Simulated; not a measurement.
```xyz
3
Lattice="3.585 0.000 0.000 -1.793 3.105 0.000 0.000 0.000 3.431" Properties=species:S:1:pos:R:3 pbc="T T T" subject="Phonons of TaGeB in the AlB2 type" method="DFT PBEsol, scalar-relativistic, plane waves, PAW; PAW set soft_1" program="unnamed code" settings_of_one_run="cutoff 420 eV, 9×9×6 k-mesh, Methfessel-Paxton occupations, smearing width 0.2 eV, 3×3×2 q-mesh, PAW set soft 1" cost="7 runs, 6.4 min in all on 4 threads of Arm Neoverse V1, shared host (the runs of this entry)" notes="The structure was built from a prototype and need not be the compound’s stable phase. The program’s warnings: phonon interpolation lacks quadrupole term and vibrations at or below zero. No spin–orbit coupling, which matters for Ta. The structure is a hand-built model. The structure was built by hand as an ordered model, and its stability against other phases was not tested." phonon_run_of_the_rows_without_a_label_of_their_own="PBEsol, q 3×3×2, k 9×9×6" softest_mode_on_the_q_mesh="-204 cm⁻¹ at q = (0.333, 0.333, 0)" highest_frequency_solved_or_plainly_interpolated="540 cm⁻¹"
Ta    0.000    0.000    0.000
B     0.000    2.070    1.716
Ge    1.793    1.035    1.716
```

[Logs are printed without paths, hosts, clocks, repeated set-up lines and the standing remarks that a program may print on its own settings, such as how far it seeks lower states.]

[Hosts, paths, dates, database ids (printed as entryN), source tags and the programs' standing remarks are cut or masked in the printed files.]
